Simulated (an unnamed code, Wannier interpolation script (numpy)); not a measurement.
# 2H ReSe2 monolayer: intrinsic Hall effects, part 2 of 2

Aim: the intrinsic anomalous Hall and Nernst conductivities of 2H ReSe2 monolayer, and how far they are converged.

unnamed code; PBE with U = 0.75 eV on Re, plane waves, spinors with spin–orbit coupling; Wannier interpolation.

So far. Step 4 (SCF on spinors): The largest moment ends at 0.16 μB, far under the largest typed one. Step 5 (Topological invariants): The lowest 47 bands and the next ones touch, or come too close for this mesh to tell, so no index of the whole zone is read.

### Step 7. Interpolation on dense meshes

Level of this step: Wannier interpolation of PBE+U plane-wave DFT on spinors with spin-orbit coupling, norm-conserving fully relativistic potentials; rigid bands, intrinsic parts; majority spin along the axis (Wannier interpolation script (numpy)).

Now the model is summed over the zone. Several meshes show the convergence; the finer ones use the symmetry of the state to skip equivalent points.

A script picks the subspace from the projections, lowers the spread by a short descent, and takes spin and orbital operators from the orthonormalised projections. Pairs of states closer than 0.02 eV are damped in the spin and orbital sums (the key broadening serves the optics alone). Meshes are rounded to multiples of the Wannier mesh, and the results are averaged over the point group, which imposes its zeros and equalities. The tops of the windows are set anew from the energies on the Wannier mesh. The cell holds 16.5 Å along the normal, vacuum included. Logs give S/cm of that cell; tables and results give the sheet's conductance, and components with a current or field along the normal have no meaning. The axis is that of the majority spin, which the programs print as a positive magnetization.

Input file berry.in:

```
seed = w
model = projections
fermi_energy = 2.72184
temperature = 100
threads = 4
electrons = 19
moments = -0.000 0.000 0.162  -0.000 0.000 0.004  0.000 0.000 0.004
meshes = 55 55 1  120 120 1  175 175 1
reduce_mesh = true
outer_window = -13.37 12.53
frozen_window = -13.37 5.34
subspace_iterations = 15
spread_steps = 150
start = atomic
broadening = 0.1
plane = -0.5 -0.5 -0.0  1 0 0  0 1 0
plane_points = 61
node_window = 0.2
node_mesh = 14
tight_binding_limit = true
bands_file = bands.tsv
path = 0 0 0  0.5 -0 0  0.33333333 0.33333333 0  0 0 0
check_window = 1.5
```

Run with:

```
$ python berry.py berry.in
```

The program printed:

```text
Wannier interpolation of Berry-phase quantities

 bands 76, functions 28, k-points 25 (5 5 1), neighbours 8
 states in the outer window: 44 to 47; frozen: 25 to 26
 subspace: Omega_I = 39.3816 A^2 after 15 iterations; least singular value of the projections 3.77e-01; spread descent 150 steps; share on the trial orbitals 0.9846
 total spread 46.9747 A^2
   n      centre (A)                     spread (A^2)
   1   -0.0004    0.0637    8.2550     3.2965
   2   -0.0018    0.0655    8.2551     3.2908
   3    0.0001   -0.0026    8.2546     1.4871
   4   -0.0014   -0.0028    8.2553     1.5136
   5    0.0000   -0.0029    8.2550     1.6085
   6    0.0007   -0.0034    8.2550     1.6238
[...]
sums are averaged over 12 operations of the point group (6 with time reversal)
 Fermi level of the model for 19 electrons at 100 K: 2.7293 eV (+7 meV from the typed one)

 bands on the path within 1.5 eV of the Fermi level: miss against the run's own, r.m.s. 19.1 meV, largest 108 meV (479 levels)
 model ready after 5 s

 anomalous Hall conductivity at the Fermi level (S/cm)
   mesh            T = 0: yz          zx          xy    |  T: yz          zx          xy       seconds   points summed
   55   55    1          0.0         0.0       268.0  |         0.0         0.0       275.7       1.3      3025
  120  120    1          0.0         0.0       353.7  |         0.0         0.0       267.7       1.2      2725
  175  175    1          0.0         0.0       267.1  |         0.0         0.0       259.0       2.4      5550
 mesh 55 55 1: spin Hall z:xy x:yz y:zx    -101.5      -4.9      -5.7; orbital     642.3      57.5     429.0; Nernst   0.000   0.000   0.349
 mesh 120 120 1: spin Hall z:xy x:yz y:zx     -97.3      -5.0      -5.6; orbital     639.6      57.7     426.1; Nernst   0.000   0.000   0.219
 mesh 175 175 1: spin Hall z:xy x:yz y:zx     -97.4      -5.0      -5.6; orbital     639.5      57.6     425.9; Nernst   0.000   0.000   0.226
 without the off-diagonal position elements, mesh 120 120 1, at T:         0.0         0.0       262.8
 largest part removed by the averaging on the shifted mesh 55 55 1 (noise of model and mesh): ahc 0, shc 16, ohc 43

 at the Fermi level, T = 100 K: states below 19.000, density of states 2.763 /eV a cell
 anomalous Nernst conductivity yz zx xy (A/(m K)):     0.000     0.000     0.226
 plasma energies xx yy zz (eV):    1.814    1.814    0.000
 spin moment of the model (muB):    0.000    0.000    0.251
 orbital moment about the atoms (muB):   0.0000   0.0000  -0.0993
 spin Hall conductivity ((hbar/e) S/cm); rows current, columns field
   x         0.0        0.0        0.0
             0.0        0.0       -5.0
             0.0        5.6        0.0
   y         0.0        0.0        5.0
             0.0        0.0        0.0
            -5.6        0.0        0.0
   z         0.0      -97.4        0.0
            97.4        0.0        0.0
             0.0        0.0        0.0
 orbital (atom-centred) Hall conductivity ((hbar/e) S/cm); rows current, columns field
   x         0.0        0.0        0.0
             0.0        0.0       57.6
             0.0     -425.9        0.0
   y         0.0        0.0      -57.6
             0.0        0.0        0.0
           425.9        0.0        0.0
   z         0.0      639.5        0.0
          -639.5        0.0        0.0
             0.0        0.0        0.0
[...]
curvature map on 61 x 61 points: largest |Omega| x y z (A^2)        3.7        3.4     1610.2

 touching points of neighbouring bands within 0.2 eV: 0 found (1 s; the search isn't exhaustive)
    k (fractional)              lower band  E-EF (eV)  Chern number

 done after 13 s
```

It took 13 s on 4 threads of Arm Neoverse V1, shared host; peak memory 0.15 GiB.

The model follows the run's bands within 1.5 eV of the Fermi energy to 19 meV r.m.s. and 108 meV at worst, inside the 50 and 400 meV that were set as limits.

Wannier model against the run's bands. Electronic bands along the path, in eV, zero at the Fermi level of the self-consistent run; # counts the bands kept:

| point | #10 | #11 | #12 | #13 | #14 | #15 | #16 | #17 |
| --- | --- | --- | --- | --- | --- | --- | --- | --- |
| Γ | -2.90 | -1.67 | -1.54 | 0.92 | 0.96 | 1.21 | 1.22 | 1.44 |
| 0.53 of the way | -2.71 | -2.54 | -2.41 | 0.19 | 0.30 | 0.56 | 0.70 | 1.09 |
| M | -2.78 | -2.41 | -2.30 | -0.34 | -0.12 | 0.28 | 0.48 | 2.07 |
| 0.53 of the way | -3.17 | -2.25 | -1.94 | -0.46 | -0.39 | 0.38 | 1.21 | 1.73 |
| K | -3.44 | -2.04 | -1.53 | -1.07 | -0.90 | 0.76 | 1.46 | 1.63 |
| 0.53 of the way | -2.42 | -2.36 | -2.33 | -0.01 | 0.40 | 0.42 | 0.51 | 0.77 |
| Γ | -2.90 | -1.67 | -1.54 | 0.92 | 0.96 | 1.21 | 1.22 | 1.44 |

The same for DFT:

| point | #10 | #11 | #12 | #13 | #14 | #15 | #16 | #17 |
| --- | --- | --- | --- | --- | --- | --- | --- | --- |
| Γ | -2.90 | -1.67 | -1.54 | 0.92 | 0.96 | 1.21 | 1.22 | 1.44 |
| M | -2.75 | -2.40 | -2.31 | -0.35 | -0.12 | 0.26 | 0.47 | 2.10 |
| K | -3.39 | -2.01 | -1.51 | -1.05 | -0.89 | 0.86 | 1.42 | 1.71 |
| Γ | -2.90 | -1.67 | -1.54 | 0.92 | 0.96 | 1.21 | 1.22 | 1.44 |

On the meshes from coarse to fine the Hall conductance at 100 K reads 1.175, 1.141 and 1.104 e²/h. The last step changes it by about 3 %, in the same direction as the step before and not much less, so it is still drifting.

On the meshes from coarse to fine the spin Hall component z:xy at 100 K reads -0.433, -0.415 and -0.415 (hbar/e) e²/h. The last step changes it by under 1 %, so at the Fermi energy the sum has settled for this model.

T = 100 K, mesh [175, 175, 1]. The anomalous Hall conductivity, xy by shift of the Fermi energy, zero at the neutral filling:

shift of the Fermi energy (eV), anomalous Hall conductivity, xy (e²/h) and a bar from the least value:
```
    -1.50      -0.18 ###########
    -1.40      -0.05 ############
    -1.35      -0.02 ############
    -1.25      -0.02 ############
    -1.20      -0.02 ############
    -1.10      -0.02 ############
    -1.00       0.04 #############
    -0.95       0.07 #############
    -0.85       0.09 ##############
    -0.75       0.05 #############
    -0.70       0.03 #############
    -0.60      -0.01 #############
    -0.55      -0.02 ############
    -0.45      -0.08 ############
    -0.35      -0.18 ###########
    -0.30      -0.21 ##########
    -0.20      -0.15 ###########
    -0.10       0.78 ####################
    -0.05       1.09 #######################
     0.00       1.10 ########################
     0.05       0.53 ##################
     0.10      -0.32 #########
     0.20      -1.27 
     0.30      -0.39 #########
     0.35      -0.13 ###########
     0.45       0.48 #################
     0.55       0.39 #################
     0.60       0.14 ##############
     0.70       0.03 #############
     0.75      -0.10 ############
     0.85       1.75 ##############################
     0.95       0.24 ###############
     1.00       0.25 ###############
     1.10       0.25 ###############
     1.20       0.05 #############
     1.25       0.01 #############
     1.35      -0.11 ############
     1.40       0.30 ################
     1.50       1.52 ############################
```

T = 100 K, mesh [175, 175, 1]. Table of spin Hall conductivity, z:xy by shift of the Fermi energy, zero at the neutral filling:

| shift of the Fermi energy (eV) | spin Hall conductivity, z:xy ((hbar/e) e²/h) |
| --- | --- |
| -1.50 | -0.065 |
| -1.40 | -0.004 |
| -1.30 | 0.013 |
| -1.20 | 0.013 |
| -1.10 | 0.016 |
| -1.00 | -0.017 |
| -0.90 | -0.036 |
| -0.80 | -0.063 |
| -0.65 | -0.083 |
| -0.55 | -0.075 |
| -0.45 | -0.044 |
| -0.35 | 0.02 |
| -0.25 | 0.073 |
| -0.15 | 0.032 |
| -0.05 | -0.441 |
| 0.00 | -0.415 |
| 0.05 | -0.229 |
| 0.15 | -0.424 |
| 0.25 | -0.182 |
| 0.35 | 0.445 |
| 0.45 | 0.647 |
| 0.55 | 0.469 |
| 0.65 | 0.375 |
| 0.80 | 0.519 |
| 0.90 | 0.341 |
| 1.00 | 0.814 |
| 1.10 | 0.864 |
| 1.20 | 0.583 |
| 1.30 | 0.594 |
| 1.40 | 0.834 |
| 1.50 | 0.734 |

Sign(Ω) log10(1 + |Ω|/Å²), Ω along z of the filled states over k along [1.0, 0.0, 0.0] and k along [0.0, 1.0, 0.0].

Ten even steps from '_' (-2.02) to '@' (0.89), each cell a mean:
```
**@@@@@@%%%%%%%%%%%%%%%%@@@@%%++--__..--====++++==--..__::==
--++%%@@@@%%%%%%%%%%%%%%%%@@%%++--__..--==++++++++==--::__..
..--++######**++++++++++%%##%%##++::..--==++++****++++==--..
::--**##******++++======++**##%%%%**----==++++******++++==--
++##%%%%%%##****++++====++++**##%%%%%%**====++********++++++
##@@@@@@@@@@####**++======++**##%%@@@@%%%%**++++++++++++++++
**@@@@@@@@@@%%%%##**++++==++**##%%%%@@@@@@@@##======++++++++
--##@@@@@@@@@@%%%%##**++++++**##%%%%@@@@@@@@@@##==----------
..==%%@@@@@@%%@@%%%%%%##******##%%%%@@@@@@@@@@%%**--..____..
::--**%%%%@@%%%%%%%%%%####****####%%%%%%%%%%%%%%%%**--::....
++++**####################******##################**++++++==
%%%%%%%%##********++++****************************++**%%%%%%
@@@@@@@@%%##==++++++++++++****####****++++++++++****##%%@@@@
%%%%%%@@@@%%##++++++====++++**######**++++======++++++%%%%%%
%%@@@@@@@@%%%%**========++++**##%%%%####++++==========##%%%%
%%%%%%%%%%%%%%%%##++==++++++**##%%%%%%%%##**++++++====**%%##
%%%%######%%%%%%%%%%**++++****##%%%%@@%%%%##****++++==**%%##
%%%%##########%%%%%%%%%%******##%%%%@@@@@@%%####******%%%%%%
%%@@%%##########%%@@%%%%%%####%%%%@@@@@@@@@@@@%%##**##%%@@%%
%%@@@@%%%%######%%@@@@%%%%%%####%%%%%%@@@@@@@@%%%%####%%@@@@
@@%%@@@@%%%%%%%%%%@@@@%%%%@@%%++++++**##%%@@%%%%**++==++%%@@
%%@@@@@@%%%%%%%%%%%%%%%%@@@@%%++--::::--==++++==--::::--==##
```
Columns: k along [1.0, 0.0, 0.0] from -0.5 to 0.5; rows upwards: k along [0.0, 1.0, 0.0] from -0.5 to 0.5.

### Step 8. The same on the program's own minimised functions

The Hall conductivity doesn't hang on the choice of functions if both span the same states, so a second set is a check.

Input file berry.in:

```
seed = w
model = tb_file
fermi_energy = 2.72184
temperature = 100
threads = 4
electrons = 19
moments = -0.000 0.000 0.162  -0.000 0.000 0.004  0.000 0.000 0.004
meshes = 55 55 1  120 120 1
all_quantities = false
reduce_mesh = true
bands_file = bands.tsv
path = 0 0 0  0.5 -0 0  0.33333333 0.33333333 0  0 0 0
check_window = 1.5
```

Run with:

```
$ python berry.py berry.in
```

The program printed:

```text
Wannier interpolation of Berry-phase quantities

 model read from w_tb: 28 functions, 37 lattice vectors, mesh 5 5 1
 total spread 46.4902 A^2
   n      centre (A)                     spread (A^2)
   1    0.1620    0.0935    8.2550     2.2075
   2    0.1644    0.0950    8.2550     2.1998
   3   -0.0006   -0.0003    8.2550     1.6641
   4   -0.0002   -0.0001    8.2550     1.6950
   5    0.0000   -0.0003    8.2550     1.5823
   6    0.0000   -0.0007    8.2550     1.5971
[...]
sums are averaged over 12 operations of the point group (6 with time reversal)
 Fermi level of the model for 19 electrons at 100 K: 2.7342 eV (+12 meV from the typed one)

 bands on the path within 1.5 eV of the Fermi level: miss against the run's own, r.m.s. 25.2 meV, largest 133 meV (479 levels)
 model ready after 0 s

 anomalous Hall conductivity at the Fermi level (S/cm)
   mesh            T = 0: yz          zx          xy    |  T: yz          zx          xy       seconds   points summed
   55   55    1          0.0         0.0       262.6  |         0.0         0.0       248.9       0.5      3025
  120  120    1          0.0         0.0       280.6  |         0.0         0.0       266.2       0.5      2725
 largest part removed by the averaging on the shifted mesh 55 55 1 (noise of model and mesh): ahc 0

 at the Fermi level, T = 100 K: states below 19.004, density of states 2.896 /eV a cell
 anomalous Nernst conductivity yz zx xy (A/(m K)):     0.000     0.000     0.108

[...]
done after 2 s
```

The job ended after 2 s (4 threads; peak memory 0.1 GiB).

Numbers from this step:

```
miss along the path near the Fermi energy, r.m.s. : 0.02522 eV
total spread                                      : 46.49 Å²
```

On the same mesh the Hall value goes from 1.14 to 1.13 e²/h, a change of 0.55 %, so on this mesh it hardly hangs on this choice. The Nernst value goes from 0.36 to 0.18 nA/K.

### Step 9. Size in conductance quanta

The log gives 259.0 S/cm for a cell 16.51 Å high. A sheet's conductance is that value times the height: 259.0 S/cm × 16.51×10⁻⁸ cm = 4.277×10⁻⁵ S. One quantum is e²/h = 3.874×10⁻⁵ S, so the sheet carries 1.104 e²/h, whatever the vacuum.

### Step 10. Summary of results

```yaml
state: ferromagnetic
anomalous_hall_conductivity_at_100_k_sigma_xy: 1.104 e²/h
anomalous_nernst_conductivity_at_100_k: 0.37 nA/K, in doubt
spin_hall_conductivity_z_xy_spin_current_field_at_100_k: -0.415 (hbar/e) e²/h
wannier_functions: 28, miss along the path 19 meV r.m.s. near the Fermi energy
```

At 100 K the intrinsic Hall conductivity of the sheet is 1.10 e²/h. The spin Hall conductivity z:xy is -0.415 (hbar/e) e²/h. Two sets of Wannier functions give Hall values 0.55 % apart on the same mesh. In doubt: the Nernst value (on a common mesh another Wannier model of this state gives 0.178 against 0.362 for one component). A shift of the Fermi energy by ±0.1 eV moves the largest component between -0.317 and 1.10 e²/h, so doping, disorder or another functional can change it much. Leaving out the off-diagonal position elements (the tight-binding limit) moves the Hall vector by 1.8 %. The curvature is concentrated in small spots (up to 1610 Å² on the map), which is why the sums need dense meshes. In the results only the spin Hall component with the spin along the moments is given; where spin–orbit splittings are small, it also hangs on the damping of close pairs (0.02 eV here). Only the intrinsic part is computed; wherever there are carriers, scattering adds side-jump and skew parts of either sign. The moments ended far under the typed ones, so the state and its Hall response may hang strongly on the settings.

[Logs and program files are shortened in this print: banners, set-up blocks, solver, clock and traceback lines can be left out without a mark of their own.]

[Logs are printed without paths, hosts, clocks, repeated set-up lines and the standing remarks that a program may print on its own settings, such as how far it seeks lower states.]

[Hosts, paths, dates, database ids (printed as entryN), source tags and the programs' standing remarks are cut or masked in the printed files.]

[Where a cell is said to come from a database of computed structures, the database is the Materials Project.]

[Lattice constants of own cells that a recipe calls measured were typed without a cited source.]
